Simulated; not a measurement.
# The 2H-WSSe bilayer (2H stacking) under a gate, part 3 of 4

How does the 2H-WSSe bilayer (2H stacking) take up charge from its gate?

Plane-wave DFT, PBE-D3(BJ), built-in PAW (the session's first sound run).

So far, potential beyond the upper barrier and gate, less the barrier, from the Fermi level (eV): step 3 (gated layer, added electrons 0) 5.16; step 4 (gated layer, added electrons 1×10¹³ per cm²) 3.84.

**8. Gated layer, added electrons 11×10¹³ per cm²**

input.yaml reads:

```yaml
crystal:
  lattice:
    - [3.2182605959, 0.0, 0.0]
    - [-1.6091302979, 2.787095432, 0.0]
    - [0.0, 0.0, 49.801182126]
  atoms:
    - { symbol: Se, position: [0.3333333333, 0.6666666667, 0.4046088695] }
    - { symbol: W, position: [0.0, 0.0, 0.4391213419] }
    - { symbol: S, position: [0.3333333333, 0.6666666667, 0.4700777201] }
    - { symbol: Se, position: [0.0, 0.0, 0.5299035962] }
    - { symbol: W, position: [0.3333333333, 0.6666666667, 0.5643994279] }
    - { symbol: S, position: [0.0, 0.0, 0.5953911305] }
  periodic: [true, true, false]
  symmetry: { detect: true }
total_charge: -0.098666
kpoints:
  mp_grid: { grid: [54, 54, 1] }
hamiltonian:
  xc: pbe
  dispersion: d3bj
scf:
  occupations: { method: fermi_dirac, width: 0.02585 }
  convergence: { dr2_threshold: 1.0e-10 }
output:
  forces: true
  eigenvalues: true
  write_potential: true
  write_density: true
  volumetric_format: npy
external_charges:
  - { charge: 0, barrier: 10, axis: 3, height: 33.151, sigma: 0.25 }
  - { charge: 0.098666, axis: 3, height: 34.651, sigma: 0.5 }
```

Run with:

```console
> dft run input.yaml --threads 4 --pin off --max-ram 12288MiB --backend cpu --events-out ev --progress --plain --runs-dir out
```

Numbers of over 12 decimals in the logs are rounded to 6 here.

What it wrote:

```text
[...]
Crystal: 6 atoms, lattice volume = 446.697 Å³
Basis set: ecut = 420 eV, 8879 PW (Γ), exchange–correlation on 48×48×720 points (8 copies of the dense FFT grid, shifted against one another)
Bands: 44, of which v1, the nominal top of the filled ones, is band 36 counted from 1 (35 counted from 0)
Symmetry: 6 space group operations
[...]
k-points: 271 of 2916 (time reversal used)
[...]
--- Band table (eV; the first three rows and the last of 271) ---
  k-point 0: bands = [... 32 lower, -2.6987, -2.6987, -2.0087, -1.1837, 1.3322, 1.3322, 1.4292, 1.4292, ... 4 higher]
  k-point 1: bands = [... 32 lower, -2.7069, -2.7010, -2.0080, -1.1903, 1.3185, 1.3384, 1.4241, 1.4351, ... 4 higher]
  k-point 2: bands = [... 32 lower, -2.7312, -2.7062, -2.0065, -1.2104, 1.2800, 1.3546, 1.4096, 1.4503, ... 4 higher]
  k-point 270: bands = [... 32 lower, -3.9501, -3.8812, -1.6082, -1.4643, 0.2652, 0.3320, 1.1267, 1.7834, ... 4 higher]
[key lines of the parts left out:]
SCF converged after 14 iterations
Free energy (F): -33518.331403 eV
Fermi energy:    0.093213 eV
```

Elapsed: 3.5 min, on 4 threads of Arm Neoverse V2, shared host; peak memory 3.3 GiB.

Running mean over a fixed 2.6 Å (it still follows the layers) of the planar mean; beyond a gate it holds the 10 eV model barrier. Electron's electrostatic potential energy less the Fermi level against z:

z (Å), electron's electrostatic potential energy less the Fermi level (eV) and a bar from the least value:
```
        4        3.5 #########################
        5        3.5 #########################
        6        3.5 #########################
        7        3.5 #########################
        8        3.5 #########################
        9        3.5 #########################
       10        3.5 #########################
       11        3.5 #########################
       12        3.5 #########################
       13        3.5 #########################
       14        3.5 #########################
       15        3.5 #########################
       16        3.5 #########################
       17        3.5 #########################
       18        2.9 ########################
       19       -0.5 ##################
       20       -4.8 ############
       21      -10.8 ##
       22      -12.0 
       23      -10.0 ###
       24       -3.4 ##############
       25       -1.4 #################
       26       -3.6 #############
       27       -9.8 ###
       28      -11.8 
       29      -11.5 #
       30       -4.6 ############
       31       -0.4 ###################
       32        2.0 ######################
       33        4.0 ##########################
       34        6.1 #############################
       35        6.8 ##############################
       36        6.4 #############################
       37        6.3 #############################
       38        6.3 #############################
       39        6.3 #############################
       40        6.3 #############################
       41        6.3 #############################
       42        6.3 #############################
       43        6.3 #############################
       44        6.3 #############################
       45        6.3 #############################
       46        6.3 #############################
```

Against the uncharged case this takes +8.84 V.

**9. Gated layer, added electrons -2×10¹³ per cm²**

input.yaml, the sections that differ from step 8:

```yaml
total_charge: 0.017939
kpoints:
  mp_grid: { grid: [54, 54, 1] }
  band_path:
    path: [[0, 0, 0], [0.5, 0, 0], [0.33333333, 0.33333333, 0], [0, 0, 0]]
    npoints: 16
output:
  forces: true
  eigenvalues: true
  dos: { projected: true, e_range: [-3, 3], de: 0.01 }
  write_potential: true
  write_density: true
  volumetric_format: npy
  elf: true
external_charges:
  - { charge: 0, barrier: 10, axis: 3, height: 33.151, sigma: 0.25 }
  - { charge: -0.017939, axis: 3, height: 34.651, sigma: 0.5 }
# crystal, hamiltonian, scf: as in step 8
```

What it wrote:

```text
[...]
Crystal: 6 atoms, lattice volume = 446.697 Å³
Basis set: ecut = 420 eV, 8879 PW (Γ), exchange–correlation on 48×48×720 points (8 copies of the dense FFT grid, shifted against one another)
Bands: 44, of which v1, the nominal top of the filled ones, is band 36 counted from 1 (35 counted from 0)
Symmetry: 6 space group operations
[...]
k-points: 271 of 2916 (time reversal used)
[...]
--- Band table (eV; the first three rows and the last of 271) ---
  k-point 0: bands = [... 32 lower, -6.9746, -6.9746, -6.3730, -5.6680, -3.5080, -3.5080, -3.2443, -3.2443, ... 4 higher]
  k-point 1: bands = [... 32 lower, -6.9832, -6.9805, -6.3708, -5.6741, -3.5137, -3.5007, -3.2695, -3.2479, ... 4 higher]
  k-point 2: bands = [... 32 lower, -7.0083, -6.9969, -6.3659, -5.6926, -3.5300, -3.4816, -3.3398, -3.2562, ... 4 higher]
  k-point 270: bands = [... 32 lower, -8.6919, -8.1140, -6.4769, -5.7724, -4.6414, -3.9368, -3.5554, -2.6816, ... 4 higher]
[key lines of the parts left out:]
SCF converged after 19 iterations
Free energy (F): -33518.157173 eV
Fermi energy:    -5.705090 eV
```

It took 4.6 min on 4 threads; peak memory 3.4 GiB.

The density of states has structure finer than the step of the table below, so its rows give means over 0.2 eV, whole bins alone (the curve runs from -3 to 1.99 eV). Peaks (eV: height): -2.95: 9.13, -2.26: 7.35, -2.23: 7.64, -1.96: 9.09, -1.47: 9.59, -0.77: 6.81, 1.78: 9.60.

Table of density of states by energy, zero at the Fermi level; means over each step:

| energy (eV) | density of states (states/eV a cell) |
| --- | --- |
| -2.8 | 4.64 |
| -2.6 | 5.63 |
| -2.4 | 4.45 |
| -2.2 | 5.88 |
| -2.0 | 5.58 |
| -1.8 | 4.23 |
| -1.6 | 4.34 |
| -1.4 | 6.13 |
| -1.2 | 2.66 |
| -1.0 | 2.47 |
| -0.8 | 4.05 |
| -0.6 | 2.66 |
| -0.4 | 1.56 |
| -0.2 | 0.982 |
| 0.0 | 0.327 |
| 0.2 | 0 |
| 0.4 | 0 |
| 0.6 | 0 |
| 0.8 | 0 |
| 1.0 | 0.843 |
| 1.2 | 2.46 |
| 1.4 | 2.72 |
| 1.6 | 1.74 |
| 1.8 | 5.80 |

Against the uncharged case this takes -1.98 V.

**10. Gated layer, added electrons -6×10¹³ per cm²**

Edit input.yaml of step 9 so:

```diff
@@ -14,3 +14,3 @@
   symmetry: { detect: true }
-total_charge: 0.017939
+total_charge: 0.053818
 kpoints:
@@ -36,2 +36,2 @@
   - { charge: 0, barrier: 10, axis: 3, height: 33.151, sigma: 0.25 }
-  - { charge: -0.017939, axis: 3, height: 34.651, sigma: 0.5 }
+  - { charge: -0.053818, axis: 3, height: 34.651, sigma: 0.5 }
```

What it wrote:

```text
[...]
Crystal: 6 atoms, lattice volume = 446.697 Å³
Basis set: ecut = 420 eV, 8879 PW (Γ), exchange–correlation on 48×48×720 points (8 copies of the dense FFT grid, shifted against one another)
Bands: 44, of which v1, the nominal top of the filled ones, is band 36 counted from 1 (35 counted from 0)
Symmetry: 6 space group operations
[...]
k-points: 271 of 2916 (time reversal used)
[...]
--- Band table (eV; the first three rows and the last of 271) ---
  k-point 0: bands = [... 32 lower, -8.4153, -8.4153, -7.8123, -7.0880, -5.0008, -5.0008, -4.7374, -4.7374, ... 4 higher]
  k-point 1: bands = [... 32 lower, -8.4239, -8.4219, -7.8101, -7.0939, -5.0065, -4.9935, -4.7626, -4.7410, ... 4 higher]
  k-point 2: bands = [... 32 lower, -8.4492, -8.4401, -7.8054, -7.1116, -5.0228, -4.9743, -4.8329, -4.7494, ... 4 higher]
  k-point 270: bands = [... 32 lower, -10.1552, -9.5144, -7.9696, -7.2099, -6.1352, -5.3814, -5.0375, -4.1734, ... 4 higher]
[key lines of the parts left out:]
SCF converged after 19 iterations
Free energy (F): -33517.854654 eV
Fermi energy:    -7.200661 eV
```

Run time: 4.6 min. Hardware: 4 threads; peak memory 3.4 GiB.

The density of states has structure finer than the step of the table below, so its rows give means over 0.2 eV, whole bins alone (the curve runs from -3 to 1.99 eV). Peaks (eV: height): -2.95: 11.3, -2.52: 6.30, -2.43: 5.90, -2.20: 9.18, -1.95: 9.19, -1.45: 9.03, 1.78: 8.41.

Table of density of states by energy, zero at the Fermi level; means over each step:

| energy (eV) | density of states (states/eV a cell) |
| --- | --- |
| -2.8 | 4.81 |
| -2.6 | 5.28 |
| -2.4 | 4.55 |
| -2.2 | 5.87 |
| -2.0 | 5.46 |
| -1.8 | 4.44 |
| -1.6 | 4.56 |
| -1.4 | 6.36 |
| -1.2 | 2.89 |
| -1.0 | 2.18 |
| -0.8 | 2.97 |
| -0.6 | 3.64 |
| -0.4 | 1.87 |
| -0.2 | 1.16 |
| 0.0 | 0.627 |
| 0.2 | 0.0307 |
| 0.4 | 0 |
| 0.6 | 0 |
| 0.8 | 0 |
| 1.0 | 0.736 |
| 1.2 | 2.47 |
| 1.4 | 2.78 |
| 1.6 | 1.77 |
| 1.8 | 5.22 |

Against the uncharged case this takes -4.96 V.

**11. The series together**

This step: plane-wave DFT, PBE-D3(BJ), built-in PAW; charging by gates.

The potential behind each gate is read from every run and counted from the uncharged case.

Voltage on the gate against the layer's Fermi level, from the uncharged case. The gate voltage by added electrons:

| added electrons (10¹³ per cm²) | gate voltage (V) |
| --- | --- |
| -6.00 | -4.96 |
| -2.00 | -1.98 |
| 0.00 | 0 |
| 1.00 | 1.33 |
| 2.00 | 2.17 |
| 4.00 | 3.78 |
| 7.00 | 6.03 |
| 11.00 | 8.84 |

Charge step over voltage step between neighbouring densities. Table of total capacitance by added electrons:

| added electrons (10¹³ per cm²) | total capacitance (µF/cm²) |
| --- | --- |
| -4.00 | 2.14 |
| -1.00 | 1.62 |
| 0.50 | 1.21 |
| 1.50 | 1.90 |
| 3.00 | 2.00 |
| 5.50 | 2.14 |
| 9.00 | 2.28 |

Work function of the face away from the gate. Work function of the far face against added electrons:

| added electrons (1e13 /cm²) | work function of the far face (eV) |
| --- | --- |
| -6.00 | 4.27 |
| -2.00 | 4.27 |
| 0.00 | 3.80 |
| 1.00 | 3.35 |
| 2.00 | 3.35 |
| 4.00 | 3.39 |
| 7.00 | 3.44 |
| 11.00 | 3.49 |

By hand: 10¹³ electrons per cm² are 0.001 e/Å², which by Gauss's law end a field of 0.181 V/Å. At 11×10¹³ electrons per cm² the field towards a gate is 1.990 V/Å, which over the 5 Å from the outer atoms would drop 9.95 V; the run needs 8.84 V.

**12. Relaxing the charged layer, added electrons -6×10¹³ per cm²**

This step: plane-wave DFT, PBE-D3(BJ), built-in PAW.

The charged layer is pulled towards the gate and its bonds change, so the atoms are relaxed with one height held.

input.yaml, the sections that differ from step 10:

```yaml
kpoints:
  mp_grid: { grid: [18, 18, 1] }
scf:
  occupations: { method: fermi_dirac, width: 0.05 }
  convergence: { dr2_threshold: 1.0e-09 }
relax:
  f_tol: 0.003
  max_steps: 50
  constraints: [{ site: 3, fix: z }]
output:
  write_potential: true
  write_density: true
  volumetric_format: npy
# crystal, total_charge, hamiltonian, external_charges: as in step 10
```

What it wrote:

```text
[...]
Crystal: 6 atoms, lattice volume = 446.697 Å³
Basis set: ecut = 420 eV, 8879 PW (Γ), exchange–correlation on 48×48×720 points (8 copies of the dense FFT grid, shifted against one another)
Bands: 44, of which v1, the nominal top of the filled ones, is band 36 counted from 1 (35 counted from 0)
Symmetry: 6 space group operations
[...]
k-points: 37 of 324 (time reversal used)
[...]
SCF iter   1: F=—  HF=-33518.549614 eV  |F-HF|=—  |Δ(HF+E_count)|=         —  Δρ=2.02e-2  dr2=3.22e0  ethr=3.10e-3  ⟨swp⟩=18.7  Hψ=12144  notcnv=0
[...]
SCF iter  17: F=-33517.856372 eV  HF=-33517.856372 eV  |F-HF|=1.75e-9  |Δ(HF+E_count)|=   1.05e-8  Δρ=2.59e-7  dr2=6.10e-10  ethr=1.39e-12  ⟨swp⟩=13.4  Hψ=16531  notcnv=0
SCF 1 converged in 17 iterations: F = -33517.856372 eV  dr2 = 6.10e-10
[...]
relax step   1: F+E_penalty+E_count = -33517.85637197 eV  Δ(F+E_penalty+E_count) = +0.000e0 eV  max|allowed force component| = 2.590e-2 eV/Å  Δτ_max = 0.0000 Å  (17 SCF iters, accepted)
[...]
SCF iter  10: F=-33517.856392 eV  HF=-33517.856392 eV  |F-HF|=3.78e-10  |Δ(HF+E_count)|=  5.02e-10  Δρ=2.56e-7  dr2=2.02e-10  ethr=1.39e-12  ⟨swp⟩=14.1  Hψ=16961  notcnv=0
SCF 2 converged in 10 iterations: F = -33517.856392 eV  dr2 = 2.02e-10
relax step   2: F+E_penalty+E_count = -33517.85639211 eV  Δ(F+E_penalty+E_count) = -2.014e-5 eV  max|allowed force component| = 1.157e-2 eV/Å  Δτ_max = 0.0308 Å  (10 SCF iters, accepted)
SCF iter   1: F=—  HF=-33517.856701 eV  |F-HF|=—  |Δ(HF+E_count)|=         —  Δρ=5.62e-4  dr2=1.47e-3  ethr=2.06e-5  ⟨swp⟩=3.4  Hψ=3861  notcnv=0  defer=57
[...]
SCF iter  10: F=-33517.856470 eV  HF=-33517.856470 eV  |F-HF|=2.33e-10  |Δ(HF+E_count)|=   1.02e-9  Δρ=1.88e-7  dr2=1.94e-10  ethr=1.39e-12  ⟨swp⟩=15.5  Hψ=14866  notcnv=0
SCF 3 converged in 10 iterations: F = -33517.856470 eV  dr2 = 1.94e-10
relax step   3: F+E_penalty+E_count = -33517.85647024 eV  Δ(F+E_penalty+E_count) = -7.813e-5 eV  max|allowed force component| = 2.669e-3 eV/Å  Δτ_max = 0.0156 Å  (10 SCF iters, accepted)
[...]
the band table was solved once a step of the walk had ended and its energy, with any forces and stress, was formed, with the checks that follow a solve (12060 applications of the Hamiltonian). They found nothing against the state; the energy, forces and stress were not computed again (output.eigenvalues in the input reference)
SCF converged after 10 iterations
Free energy (F): -33517.856470 eV
[...]
Internal energy: -33517.852145 eV  (E = F + TS)
E sigma→0 (E₀):  -33517.854307 eV
Entropy (-TS):   -0.004325 eV (-0.721 meV/atom)
Fermi energy:    -7.186243 eV
[...]
--- Forces (eV/Å), atoms and charges each counted from 1 ---
  atom   1  Se     0.00000000    -0.00000000    -0.00172881
  atom   2  W      0.00000000     0.00000000    -0.00051161
  atom   3  S      0.00000000     0.00000000     0.00266915
  atom   4  Se    -0.00000000     0.00000000     0.02589605
  atom   5  W      0.00000000    -0.00000000    -0.00070703
  atom   6  S     -0.00000000    -0.00000000     0.00144120
  external charge   1     0.00000000     0.00000000     0.00216557
  external charge   2     0.00000000     0.00000000    -0.02921606
  max |Σ_I F_I| component, the external charges' with the atoms': 8.47e-6 eV/Å
--- Band table (eV; the first three rows and the last of 37) ---
  k-point 0: bands = [... 32 lower, -8.4272, -8.4272, -7.8035, -7.0844, -4.9987, -4.9987, -4.7365, -4.7365, ... 4 higher]
  k-point 1: bands = [... 32 lower, -8.5016, -8.4765, -7.7956, -7.1391, -5.0476, -4.9511, -4.9316, -4.7523, ... 4 higher]
  k-point 2: bands = [... 32 lower, -8.6851, -8.5709, -7.8731, -7.2965, -5.3636, -5.0898, -5.0191, -4.6029, ... 4 higher]
  k-point 36: bands = [... 32 lower, -10.1516, -9.5188, -7.9695, -7.2212, -6.1354, -5.3933, -5.0389, -4.1714, ... 4 higher]
--- Relaxed structure (3 steps of the walk, 3 accepted, 0 SCFs on fresh bases) ---
  F+E_penalty+E_count = -33517.85647024 eV   max|allowed force component| = 2.669e-3 eV/Å
  cell:  # Å, volume = 446.6967 Å³
    - [3.218261, -2.886751899551546e-11, 0.0]
    - [-1.609130, 2.787095, 0.0]
    - [0.0, 0.0, 49.801182126]
  atoms:
    - { symbol: Se, position: [0.333333, 0.666667, 0.404917] }
    - { symbol: W, position: [0.0, -2.7755575615628914e-17, 0.439430] }
    - { symbol: S, position: [0.333333, 0.666667, 0.470366] }
    - { symbol: Se, position: [0, -2.775557561562893e-17, 0.5299035962] }
    - { symbol: W, position: [0.333333, 0.666667, 0.564389] }
    - { symbol: S, position: [0, -2.775557561562893e-17, 0.595349] }
```

Elapsed: 70 s, on 4 threads; peak memory 1.1 GiB; 4.6 min of CPU time.

Step by step:

| step | energy less that of the first step (eV) | largest force component (eV/Å) |
| --- | --- | --- |
| 1 | 0.0000 | 0.0259 |
| 2 | 0.0000 | 0.0116 |
| 3 | -0.0001 | 0.0027 |

Forces are held to the 6 operations that the run works with; a distortion that breaks them can't arise in this run.

The atoms that moved most (Å):

| atom | dx | dy | dz | length |
| --- | --- | --- | --- | --- |
| W2 | 0.000 | 0.000 | 0.015 | 0.015 |
| Se1 | 0.000 | 0.000 | 0.015 | 0.015 |
| S3 | 0.000 | 0.000 | 0.014 | 0.014 |

Final coordinates:

```xyz
6
Lattice="3.2183 0.0000 0.0000 -1.6091 2.7871 0.0000 0.0000 0.0000 49.8012" Properties=species:S:1:pos:R:3
Se    0.0000    1.8581   20.1653
W     0.0000    0.0000   21.8841
S     0.0000    1.8581   23.4248
Se    0.0000    0.0000   26.3898
W     0.0000    1.8581   28.1073
S     0.0000    0.0000   29.6491
```

This step gave:

| Item | Value |
| --- | --- |
| energy at zero smearing | -33517.8543 eV |
| potential beyond the upper barrier and gate, less the barrier, from the Fermi level | 10.11 eV |

The relaxation took 3 steps and lowered the energy by 9.8e-5 eV; the largest force on the free atoms ends at 0.0027 eV/Å.

[end of part 3 of 4]

[Logs are printed without paths, hosts, clocks, repeated set-up lines and the standing remarks that a program may print on its own settings, such as how far it seeks lower states.]

[Hosts, paths, dates, database ids (printed as entryN), source tags and the programs' standing remarks are cut or masked in the printed files.]

[Maps of the electrostatic potential energy from the program leave out the sawtooth potential of an applied field or a dipole correction, so their vacuum need not be flat; planar profiles and work functions include it.]

[The density of states shown here was stored with 400 of the rows of the run's finer table, so its peaks can read low, often by over a quarter, or be missed, and its means over a window can be off by a tenth or more.]
